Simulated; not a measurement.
# Scatterers in a linear Se chain, part 4 of 6

Aim: how strongly do single defects scatter electrons in this chain?

DFT PBEsol, plane waves, PAW; relaxation of a chain's period (the session's first sound run).

So far, transmission at the energy nearest the Fermi level, one spin: step 5 (transmission between the leads, 14 atoms) 2.20.

## (7) Relaxation of the scattering region, 15 atoms

This step: DFT PBEsol, plane waves, PAW; relaxation of a junction in a chain, ends held.

System of this step: linear Se chain, Li placed at the side, bridge site. The cell holds 15 atoms: 14 Se and 1 Li. Cell: a = 7.500 Å, b = 7.500 Å, c = 32.886 Å, α = 90.0°, β = 90.0°, γ = 90.0°. Regions: held atoms, 7 atoms (7 Se); free atoms, 8 atoms (7 Se and 1 Li). Vacuum lies along a and b. The structure's axis is c.

8 atoms at the defect are free to relax, while 7 stay where the perfect chain has them, so that the ends still repeat as a lead.

Contents of input.yaml:

```yaml
crystal:
  lattice:
    - [7.5, 0.0, 0.0]
    - [0.0, 7.5, 0.0]
    - [0.0, 0.0, 32.8863340126]
  atoms:
    - { symbol: Se, position: [0.5, 0.5, 0.0] }
    - { symbol: Se, position: [0.5, 0.5, 0.071428571] }
    - { symbol: Se, position: [0.5, 0.5, 0.142857143] }
    - { symbol: Se, position: [0.5, 0.5, 0.214285714] }
    - { symbol: Se, position: [0.5, 0.5, 0.285714286] }
    - { symbol: Se, position: [0.5, 0.5, 0.357142857] }
    - { symbol: Se, position: [0.5, 0.5, 0.428571429] }
    - { symbol: Se, position: [0.5, 0.5, 0.5] }
    - { symbol: Se, position: [0.5, 0.5, 0.571428571] }
    - { symbol: Se, position: [0.5, 0.5, 0.642857143] }
    - { symbol: Se, position: [0.5, 0.5, 0.714285714] }
    - { symbol: Se, position: [0.5, 0.5, 0.785714286] }
    - { symbol: Se, position: [0.5, 0.5, 0.857142857] }
    - { symbol: Se, position: [0.5, 0.5, 0.928571429] }
    - { symbol: Li, position: [0.5, 0.784142542, 0.533935069] }
kpoints:
  mp_grid: { grid: [1, 1, 2] }
scf:
  occupations: { method: fermi_dirac, width: 0.05 }
hamiltonian:
  xc: pbesol
relax:
  constraints: [{ sites: [0, 1, 2, 3, 11, 12, 13] }]
  f_tol: 0.03
  max_steps: 40
```

The run is started by

```sh
$ dft run input.yaml --threads 4 --pin off --max-ram 8192MiB --backend cpu --events-out ev --progress --plain --runs-dir out
```

Numbers of over 12 decimals in the logs are rounded to 6 here.

What it wrote:

```text
[...]
Crystal: 15 atoms, lattice volume = 1849.856 Å³
Basis set: ecut = 420 eV, 36205 PW (Γ), exchange–correlation on 108×108×450 points (8 copies of the dense FFT grid, shifted against one another)
Bands: 137, of which v1, the nominal top of the filled ones, is band 114 counted from 1 (113 counted from 0)
Symmetry: 2 space group operations
[...]
k-points: 2
[...]
SCF iter   1: F=—  HF=-76133.300635 eV  |F-HF|=—  |Δ(HF+E_count)|=         —  Δρ=3.35e-3  dr2=3.51e0  ethr=1.77e-3  ⟨swp⟩=6.0  Hψ=1066  notcnv=0  defer=5
[...]
SCF iter   7: F=-76133.170916 eV  HF=-76133.170917 eV  |F-HF|=1.39e-6  |Δ(HF+E_count)|=   1.83e-6  Δρ=7.16e-6  dr2=3.17e-6  ethr=9.91e-9  ⟨swp⟩=4.0  Hψ=905  notcnv=0
SCF 1 converged in 7 iterations: F = -76133.170916 eV  dr2 = 3.17e-6
[...]
relax step   1: F+E_penalty+E_count = -76133.17091592 eV  Δ(F+E_penalty+E_count) = +0.000e0 eV  max|allowed force component| = 6.836e-1 eV/Å  Δτ_max = 0.0000 Å  (7 SCF iters, dr2 threshold 2.25e-5 eV, accepted)
[...]
SCF iter   6: F=-76133.280740 eV  HF=-76133.280745 eV  |F-HF|=5.04e-6  |Δ(HF+E_count)|=   1.01e-5  Δρ=1.06e-5  dr2=6.49e-6  ethr=1.29e-8  ⟨swp⟩=4.0  Hψ=965  notcnv=0
SCF 2 converged in 6 iterations: F = -76133.280740 eV  dr2 = 6.49e-6
[...]
relax step   2: F+E_penalty+E_count = -76133.28073980 eV  Δ(F+E_penalty+E_count) = -1.098e-1 eV  max|allowed force component| = 2.068e-1 eV/Å  Δτ_max = 0.0949 Å  (6 SCF iters, dr2 threshold 2.92e-5 eV, accepted)
[...]
SCF iter   6: F=-76133.441922 eV  HF=-76133.441922 eV  |F-HF|=2.80e-8  |Δ(HF+E_count)|=   1.64e-6  Δρ=3.76e-6  dr2=3.80e-7  ethr=1.18e-9  ⟨swp⟩=4.0  Hψ=924  notcnv=0
SCF 3 converged in 6 iterations: F = -76133.441922 eV  dr2 = 3.80e-7
relax step   3: F+E_penalty+E_count = -76133.44192183 eV  Δ(F+E_penalty+E_count) = -1.612e-1 eV  max|allowed force component| = 5.053e-1 eV/Å  Δτ_max = 0.1953 Å  (6 SCF iters, dr2 threshold 2.67e-6 eV, accepted)
[... from here on, the SCF cycles and remarks between the steps are left out ...]
relax step   4: F+E_penalty+E_count = -76133.57810178 eV  Δ(F+E_penalty+E_count) = -1.362e-1 eV  max|allowed force component| = 7.612e-1 eV/Å  Δτ_max = 0.1915 Å  (6 SCF iters, dr2 threshold 2.34e-5 eV, accepted)
relax step   5: F+E_penalty+E_count = -76133.85728652 eV  Δ(F+E_penalty+E_count) = -2.792e-1 eV  max|allowed force component| = 5.835e-1 eV/Å  Δτ_max = 0.1986 Å  (6 SCF iters, dr2 threshold 1.00e-4 eV, accepted)
relax step   6: F+E_penalty+E_count = -76133.93069870 eV  Δ(F+E_penalty+E_count) = -7.341e-2 eV  max|allowed force component| = 6.497e-1 eV/Å  Δτ_max = 0.1951 Å  (6 SCF iters, dr2 threshold 1.00e-4 eV, accepted)
relax step   7: F+E_penalty+E_count = -76134.02684577 eV  Δ(F+E_penalty+E_count) = -9.615e-2 eV  max|allowed force component| = 4.544e-1 eV/Å  Δτ_max = 0.1951 Å  (5 SCF iters, dr2 threshold 1.00e-4 eV, accepted)
relax step   8: F+E_penalty+E_count = -76134.10652000 eV  Δ(F+E_penalty+E_count) = -7.967e-2 eV  max|allowed force component| = 2.517e-1 eV/Å  Δτ_max = 0.1941 Å  (5 SCF iters, dr2 threshold 1.00e-4 eV, accepted)
relax step   9: F+E_penalty+E_count = -76134.14126176 eV  Δ(F+E_penalty+E_count) = -3.474e-2 eV  max|allowed force component| = 2.315e-1 eV/Å  Δτ_max = 0.2000 Å  (6 SCF iters, dr2 threshold 1.94e-5 eV, accepted)
relax step  10: F+E_penalty+E_count = -76134.16894004 eV  Δ(F+E_penalty+E_count) = -2.768e-2 eV  max|allowed force component| = 1.847e-1 eV/Å  Δτ_max = 0.0708 Å  (5 SCF iters, dr2 threshold 1.64e-5 eV, accepted)
relax step  11: F+E_penalty+E_count = -76134.18372861 eV  Δ(F+E_penalty+E_count) = -1.479e-2 eV  max|allowed force component| = 4.501e-1 eV/Å  Δτ_max = 0.1941 Å  (6 SCF iters, dr2 threshold 2.17e-5 eV, accepted)
relax step  12: F+E_penalty+E_count = -76134.21007324 eV  Δ(F+E_penalty+E_count) = -2.634e-2 eV  max|allowed force component| = 1.056e-1 eV/Å  Δτ_max = 0.0916 Å  (5 SCF iters, dr2 threshold 1.00e-4 eV, accepted)
relax step  13: F+E_penalty+E_count = -76134.22576560 eV  Δ(F+E_penalty+E_count) = -1.569e-2 eV  max|allowed force component| = 1.350e-1 eV/Å  Δτ_max = 0.1654 Å  (8 SCF iters, accepted)
relax step  14: F+E_penalty+E_count = -76134.24970628 eV  Δ(F+E_penalty+E_count) = -2.394e-2 eV  max|allowed force component| = 6.834e-2 eV/Å  Δτ_max = 0.1986 Å  (8 SCF iters, dr2 threshold 1.14e-6 eV, accepted)
relax step  15: F+E_penalty+E_count = -76134.27660398 eV  Δ(F+E_penalty+E_count) = -2.690e-2 eV  max|allowed force component| = 9.001e-2 eV/Å  Δτ_max = 0.1930 Å  (8 SCF iters, dr2 threshold 1.20e-6 eV, accepted)
relax step  16: F+E_penalty+E_count = -76134.30001446 eV  Δ(F+E_penalty+E_count) = -2.341e-2 eV  max|allowed force component| = 1.159e-1 eV/Å  Δτ_max = 0.1904 Å  (8 SCF iters, dr2 threshold 2.08e-6 eV, accepted)
relax step  17: F+E_penalty+E_count = -76134.31896223 eV  Δ(F+E_penalty+E_count) = -1.895e-2 eV  max|allowed force component| = 1.183e-1 eV/Å  Δτ_max = 0.1923 Å  (7 SCF iters, dr2 threshold 1.34e-5 eV, accepted)
relax step  18: F+E_penalty+E_count = -76134.33521418 eV  Δ(F+E_penalty+E_count) = -1.625e-2 eV  max|allowed force component| = 1.139e-1 eV/Å  Δτ_max = 0.1930 Å  (7 SCF iters, dr2 threshold 1.40e-5 eV, accepted)
relax step  19: F+E_penalty+E_count = -76134.35033206 eV  Δ(F+E_penalty+E_count) = -1.512e-2 eV  max|allowed force component| = 6.050e-2 eV/Å  Δτ_max = 0.1968 Å  (8 SCF iters, dr2 threshold 1.20e-5 eV, accepted)
relax step  20: F+E_penalty+E_count = -76134.36203704 eV  Δ(F+E_penalty+E_count) = -1.170e-2 eV  max|allowed force component| = 4.935e-2 eV/Å  Δτ_max = 0.1979 Å  (9 SCF iters, dr2 threshold 1.03e-6 eV, accepted)
relax step  21: F+E_penalty+E_count = -76134.36471996 eV  Δ(F+E_penalty+E_count) = -2.683e-3 eV  max|allowed force component| = 2.460e-1 eV/Å  Δτ_max = 0.1951 Å  (10 SCF iters, accepted)
relax step  22: F+E_penalty+E_count = -76134.36750838 eV  Δ(F+E_penalty+E_count) = -2.788e-3 eV  max|allowed force component| = 1.449e-1 eV/Å  Δτ_max = 0.1931 Å  (7 SCF iters, dr2 threshold 4.03e-5 eV, accepted)
relax step  23: F+E_penalty+E_count = -76134.37205525 eV  Δ(F+E_penalty+E_count) = -4.547e-3 eV  max|allowed force component| = 1.275e-2 eV/Å  Δτ_max = 0.0757 Å  (6 SCF iters, dr2 threshold 7.29e-6 eV, accepted)
relax step  24: F+E_penalty+E_count = -76134.37205918 eV  Δ(F+E_penalty+E_count) = -3.927e-6 eV  max|allowed force component| = 1.268e-2 eV/Å  Δτ_max = 0.0000 Å  (4 SCF iters, accepted)
SCF iter   1: F=—  HF=-76134.371587 eV  |F-HF|=—  |Δ(HF+E_count)|=         —  Δρ=4.26e-4  dr2=3.08e-3  ethr=2.08e-5  ⟨swp⟩=3.0  Hψ=447  notcnv=0  defer=26
[...]
SCF iter   8: F=-76134.372304 eV  HF=-76134.372304 eV  |F-HF|=3.35e-8  |Δ(HF+E_count)|=   2.09e-8  Δρ=9.02e-7  dr2=4.08e-8  ethr=4.41e-11  ⟨swp⟩=3.0  Hψ=808  notcnv=0
SCF 25 converged in 8 iterations: F = -76134.372304 eV  dr2 = 4.08e-8
relax step  25: F+E_penalty+E_count = -76134.37230372 eV  Δ(F+E_penalty+E_count) = -2.445e-4 eV  max|allowed force component| = 1.114e-2 eV/Å  Δτ_max = 0.0427 Å  (8 SCF iters, accepted)
SCF converged after 8 iterations
Free energy (F): -76134.372304 eV
[...]
Internal energy: -76134.244781 eV  (E = F + TS)
E sigma→0 (E₀):  -76134.308543 eV
Entropy (-TS):   -0.127522 eV (-8.501 meV/atom)
Fermi energy:    -2.648706 eV
[...]
--- Forces (eV/Å), atoms counted from 1 ---
  atom   1  Se     0.00000000     0.04044813     0.76016214
  atom   2  Se     0.00000000    -0.02642265    -0.71314187
  atom   3  Se     0.00000000    -0.01507606     0.93416184
  atom   4  Se     0.00000000     0.06071854    -0.15349530
  atom   5  Se     0.00000000     0.00182238    -0.01113812
  atom   6  Se     0.00000000    -0.00060568    -0.00746053
  atom   7  Se     0.00000000    -0.00591026     0.00028082
  atom   8  Se     0.00000000     0.00375858     0.00294688
  atom   9  Se     0.00000000    -0.00114665    -0.00441589
  atom  10  Se     0.00000000     0.00042453     0.00633503
  atom  11  Se     0.00000000    -0.00155144    -0.01027486
  atom  12  Se     0.00000000    -0.01612204    -0.98615011
  atom  13  Se     0.00000000    -0.03643453     0.92491309
  atom  14  Se     0.00000000    -0.00121190    -0.74708187
  atom  15  Li     0.00000000    -0.00267437     0.00435611
  max |Σ_I F_I| component: 1.66e-5 eV/Å
--- Relaxed structure (25 steps of the walk, 25 accepted, 0 SCFs on fresh bases) ---
  F+E_penalty+E_count = -76134.37230372 eV   max|allowed force component| = 1.114e-2 eV/Å
  atoms:
    - { symbol: Se, position: [0.5, 0.5, 0.0] }
    - { symbol: Se, position: [0.5, 0.5, 0.071428571] }
    - { symbol: Se, position: [0.5, 0.5, 0.142857143] }
    - { symbol: Se, position: [0.5, 0.5, 0.214285714] }
    - { symbol: Se, position: [0.5, 0.396248, 0.289334] }
    - { symbol: Se, position: [0.5, 0.520295, 0.353341] }
    - { symbol: Se, position: [0.5, 0.273474, 0.400046] }
    - { symbol: Se, position: [0.5, 0.300422, 0.469160] }
    - { symbol: Se, position: [0.5, 0.327742, 0.603367] }
    - { symbol: Se, position: [0.5, 0.322164, 0.672932] }
    - { symbol: Se, position: [0.5, 0.579400, 0.714959] }
    - { symbol: Se, position: [0.5, 0.5, 0.785714286] }
    - { symbol: Se, position: [0.5, 0.5, 0.857142857] }
    - { symbol: Se, position: [0.5, 0.5, 0.928571429] }
    - { symbol: Li, position: [0.5, 0.481340, 0.534655] }
```

Run time: 3.8 min. Hardware: 4 threads of Arm Neoverse V1, shared host; peak memory 2.6 GiB; 11 min of CPU time.

The steps of the relaxation (22 of 25):

```tsv
step	energy less that of the first step (eV)	largest force component (eV/Å)
1	0.0000	0.6836
2	-0.1098	0.2068
3	-0.2710	0.5053
4	-0.4072	0.7612
6	-0.7598	0.6497
7	-0.8559	0.4544
8	-0.9356	0.2517
9	-0.9703	0.2315
10	-0.9980	0.1847
11	-1.0128	0.4501
12	-1.0392	0.1056
14	-1.0788	0.0683
15	-1.1057	0.0900
16	-1.1291	0.1159
17	-1.1480	0.1183
18	-1.1643	0.1139
19	-1.1794	0.0605
20	-1.1911	0.0493
22	-1.1966	0.1449
23	-1.2011	0.0128
24	-1.2011	0.0127
25	-1.2014	0.0111
```

Forces are held to the 2 operations that the run works with; a distortion that breaks them can't arise in this run.

The atoms that moved most (Å):

```tsv
atom	dx	dy	dz	length
Li15	0.000	-2.271	0.024	2.271
Se7	0.000	-1.699	-0.938	1.941
Se8	0.000	-1.497	-1.014	1.808
Se9	0.000	-1.292	1.050	1.665
Se10	0.000	-1.334	0.989	1.660
Se5	0.000	-0.778	0.119	0.787
Se11	0.000	0.596	0.022	0.596
Se6	0.000	0.152	-0.125	0.197
```

This step gave:

```
energy at zero smearing : -76134.3085 eV
```

The largest force component on a free atom ends at 0.011 eV/Å, under the limit of 0.03. Li ends nearest to Se at 2.54 Å and Se at 2.55 Å. 6 atoms of the wire itself, hydrogen apart, moved by over 0.45 Å, up to 1.94 Å.

## (8) Transmission between the leads, 15 atoms

This step: DFT PBEsol, plane waves, PAW; transmission of a junction in a chain.

The transmission is computed for this geometry in the same way.

Contents of input.yaml:

```yaml
crystal:
  lattice:
    - [7.5, 0.0, 0.0]
    - [0.0, 7.5, 0.0]
    - [0.0, 0.0, 32.8863340126]
  atoms:
    - { symbol: Se, position: [0.5, 0.5, 0.0] }
    - { symbol: Se, position: [0.5, 0.5, 0.071428571] }
    - { symbol: Se, position: [0.5, 0.5, 0.142857143] }
    - { symbol: Se, position: [0.5, 0.5, 0.214285714] }
    - { symbol: Se, position: [0.5, 0.3962479259, 0.2893338549] }
    - { symbol: Se, position: [0.5, 0.520295433, 0.3533411144] }
    - { symbol: Se, position: [0.5, 0.2734740017, 0.4000462994] }
    - { symbol: Se, position: [0.5, 0.3004223537, 0.4691603655] }
    - { symbol: Se, position: [0.5, 0.327741517, 0.6033667939] }
    - { symbol: Se, position: [0.5, 0.3221636152, 0.6729316121] }
    - { symbol: Se, position: [0.5, 0.5794004536, 0.7149588908] }
    - { symbol: Se, position: [0.5, 0.5, 0.785714286] }
    - { symbol: Se, position: [0.5, 0.5, 0.857142857] }
    - { symbol: Se, position: [0.5, 0.5, 0.928571429] }
    - { symbol: Li, position: [0.5, 0.4813403422, 0.534655095] }
kpoints:
  mp_grid: { grid: [1, 1, 4] }
scf:
  occupations: { method: fermi_dirac, width: 0.05 }
hamiltonian:
  xc: pbesol
output:
  transmission:
    e_range: [-2, 2]
    de: 0.035
    kmesh: [1, 1]
    reduced_basis: true
    leads: [[13, 0]]
  dos: { projected: true, e_range: [-4, 3] }
  write_potential: true
  write_density: true
  volumetric_format: npy
```

What it wrote:

```text
[...]
Crystal: 15 atoms, lattice volume = 1849.856 Å³
Basis set: ecut = 420 eV, 36205 PW (Γ)
Bands: 137, of which v1, the nominal top of the filled ones, is band 114 counted from 1 (113 counted from 0)
Symmetry: 2 space group operations
[...]
k-points: 3 of 4 (time reversal used)
[...]
SCF iter   1: F=—  HF=-76134.525390 eV  |F-HF|=—  |Δ(HF+E_count)|=         —  Δρ=3.87e-3  dr2=4.38e0  ethr=1.77e-3  ⟨swp⟩=6.0  Hψ=1468  notcnv=0  defer=15
[...]
SCF iter  13: F=-76134.374016 eV  HF=-76134.374016 eV  |F-HF|=6.51e-8  |Δ(HF+E_count)|=   1.62e-8  Δρ=9.51e-7  dr2=7.36e-8  ethr=4.41e-11  ⟨swp⟩=13.0  Hψ=1376  notcnv=0
SCF 1 converged in 13 iterations: F = -76134.374016 eV  dr2 = 7.36e-8
[...]
transmission: 41 of 246 steps passed
transmission: 82 of 246 steps passed
[...]
transmission: 246 of 246 steps passed
[...]
SCF converged after 13 iterations
Free energy (F): -76134.374016 eV
[...]
Internal energy: -76134.249733 eV  (E = F + TS)
E sigma→0 (E₀):  -76134.311874 eV
Entropy (-TS):   -0.124283 eV (-8.286 meV/atom)
Fermi energy:    -2.649638 eV
[...]
--- Band table (eV) ---
  k-point 0: bands = [... 110 lower, -3.2919, -3.1155, -2.8159, -2.6463, -2.4878, -2.2158, -2.0627, -1.9708, ... 19 higher]
  k-point 1: bands = [... 110 lower, -3.2773, -3.1493, -2.7740, -2.6522, -2.5179, -2.2053, -2.1259, -1.9984, ... 19 higher]
  k-point 2: bands = [... 110 lower, -3.2595, -3.1812, -2.7278, -2.6594, -2.5553, -2.1958, -2.1870, -2.0051, ... 19 higher]
--- Transmission ---
  basis      : 497 plane waves across, 41 finite elements along
  points     : 1, standing for a mesh of 1 x 1
  unconverged: the k-mesh may be too coarse, since an axis without vacuum has one point: set a kmesh with more there, and mesh_tolerance
[...]
filled         : 9.8 meV over the level at which it is neutral
    channels       : 3.000000e0 a spin
[...]
junction   : crystal 0 to crystal 0, 0.48 to 31.01 Å
    transmission   : 2.905957e-1 a spin
[...]
conductance    : 3.8535e13 S/m² at 300 K (3.8448e13 on every other energy)
[...]
resistance     : 2.3530e-2 Ω µm² beyond half of each lead's own
```

Run time: 61 s. Hardware: 4 threads; peak memory 2.9 GiB; 3.2 min of CPU time.

Numbers from this step:

| Property | Result |
| --- | --- |
| energy at zero smearing | -76134.3119 eV |
| transmission at the energy nearest the Fermi level, one spin | 0.2906 |
| step of the lead's Hamiltonian | 59.7 meV |
| conductance of the junction | 0.2798 G₀ |

Transmission, one spin against energy, zero at the Fermi level:

```tsv
energy (eV)	transmission, one spin
-2.00	0.00599
-1.90	0.00862
-1.79	0.0113
-1.69	0.0121
-1.58	0.0126
-1.48	0.0130
-1.37	0.0109
-1.23	0.00884
-1.12	0.0112
-1.02	0.0168
-0.92	0.0267
-0.81	0.0400
-0.70	0.0511
-0.60	0.0582
-0.49	0.0668
-0.39	0.0838
-0.28	0.118
-0.18	0.178
-0.07	0.258
-0.01	0.291
0.07	0.271
0.17	0.162
0.28	0.0896
0.38	0.0753
0.48	0.0867
0.59	0.113
0.69	0.153
0.80	0.212
0.91	0.295
1.01	0.420
1.11	0.567
1.22	0.667
1.36	0.737
1.43	0.750
1.47	0.749
1.57	0.704
1.68	0.587
1.78	0.433
1.89	0.297
1.99	0.202
```

Table of open channels of the lead, one spin by energy, zero at the Fermi level:

energy (eV), open channels of the lead, one spin and a bar from the least value:
```
    -2.00       3.00 ##############################
    -1.90       3.00 ##############################
    -1.79       3.00 ##############################
    -1.69       3.00 ##############################
    -1.58       3.00 ##############################
    -1.48       3.00 ##############################
    -1.37       3.00 ##############################
    -1.23       3.00 ##############################
    -1.12       3.00 ##############################
    -1.02       3.00 ##############################
    -0.92       3.00 ##############################
    -0.81       3.00 ##############################
    -0.70       3.00 ##############################
    -0.60       3.00 ##############################
    -0.49       3.00 ##############################
    -0.39       3.00 ##############################
    -0.28       3.00 ##############################
    -0.18       3.00 ##############################
    -0.07       3.00 ##############################
    -0.01       3.00 ##############################
     0.07       3.00 ##############################
     0.17       3.00 ##############################
     0.28       3.00 ##############################
     0.38       3.00 ##############################
     0.48       3.00 ##############################
     0.59       3.00 ##############################
     0.69       3.00 ##############################
     0.80       3.00 ##############################
     0.91       3.00 ##############################
     1.01       1.00 
     1.11       1.00 
     1.22       1.00 
     1.36       1.00 
     1.47       1.00 
     1.57       1.00 
     1.68       1.00 
     1.78       1.00 
     1.89       1.00 
     1.99       1.00
```

Projected DOS an atom over height of the atomic layer and energy from the Fermi level. Layers: Se Se Se Se Se Se Se Se Li Se Se Se Se Se Se (hydrogen named only where alone); broadened by a Gaussian of 0.15 eV, since few k-points sample the long cell.

Values in states/eV, 22 rows by 15 columns, each cell a mean:
```
0.12 0.12 0.14 0.10 0.26 0.26 0.51 0.42 0.06 0.39 0.42 0.20 0.24 0.13 0.16
0.28 0.26 0.25 0.17 0.24 0.19 0.42 0.36 0.07 0.35 0.38 0.17 0.29 0.24 0.29
1.28 1.20 0.94 0.65 0.23 0.16 0.17 0.15 0.02 0.20 0.24 0.29 0.52 0.84 1.15
1.59 1.63 1.36 1.23 0.58 0.54 0.55 0.52 0.03 0.47 0.51 0.75 0.93 1.22 1.54
0.56 0.71 0.83 1.03 0.80 0.77 0.73 0.63 0.02 0.52 0.62 0.84 0.93 0.86 0.71
0.39 0.61 1.04 0.87 0.63 0.87 0.92 0.79 0.00 0.93 0.98 0.61 0.67 1.01 0.72
0.23 0.44 1.09 0.93 0.28 0.47 0.79 0.83 0.00 1.12 1.01 0.35 0.49 1.09 0.76
0.64 0.45 0.32 0.67 0.83 0.14 0.54 0.99 0.00 0.79 0.45 0.27 0.63 0.58 0.23
1.64 0.72 0.70 1.42 1.88 0.31 0.57 1.47 0.01 1.05 0.34 0.65 1.48 0.91 0.46
1.11 0.36 0.85 0.93 1.32 0.53 0.22 1.02 0.01 0.89 0.17 0.45 1.18 0.40 0.67
0.37 0.68 0.28 0.83 0.51 0.49 0.09 1.00 0.05 1.68 0.09 0.78 0.42 0.51 0.61
0.52 1.44 0.22 1.64 0.57 0.96 0.13 1.87 0.10 2.52 0.13 1.68 0.57 1.06 1.01
0.46 1.17 0.42 1.31 0.52 0.52 0.11 1.11 0.06 1.77 0.18 1.09 0.84 0.62 1.03
0.62 0.97 0.64 1.12 1.46 0.59 0.30 1.64 0.06 1.25 0.25 1.16 0.87 0.65 0.95
1.30 0.33 1.30 0.80 1.35 0.70 0.62 1.38 0.03 0.65 0.39 0.54 1.51 0.69 0.73
1.47 0.39 1.27 1.10 1.31 0.73 0.99 1.12 0.00 0.60 0.55 0.39 1.67 0.88 0.63
0.72 1.18 1.83 1.21 0.94 0.66 0.72 0.58 0.01 0.49 0.75 0.63 1.20 1.88 1.32
1.17 1.98 2.32 0.97 0.36 0.37 0.55 0.29 0.00 0.50 1.17 0.60 0.86 2.17 2.02
2.59 2.54 1.51 0.53 0.65 1.47 1.97 0.76 0.01 0.79 2.48 1.59 1.00 1.40 2.16
0.88 0.77 0.51 0.34 0.89 2.10 2.45 0.78 0.01 0.61 2.00 1.21 0.69 0.63 0.82
0.18 0.11 0.21 0.27 0.36 0.53 1.03 0.38 0.01 0.41 1.25 0.41 0.20 0.18 0.27
0.03 0.02 0.04 0.06 0.05 0.04 0.16 0.07 0.00 0.08 0.26 0.08 0.03 0.03 0.05
```
Columns: height of the atomic layer (Å) from 0 to 30.5 (not evenly spaced); rows upwards: energy from the Fermi level (eV) from -3.98 to 1.47.

The conductance is 0.280 G₀, with 3 channels a spin open in the lead. The lead's Hamiltonian steps by 59.7 meV, which the program calls too much for a lead. The largest term of the program's error estimate is 16 %.

(Part 4 of 6 ends here.)

[Logs are printed without paths, hosts, clocks, repeated set-up lines and the standing remarks that a program may print on its own settings, such as how far it seeks lower states.]

[Hosts, paths, dates, database ids (printed as entryN), source tags and the programs' standing remarks are cut or masked in the printed files.]
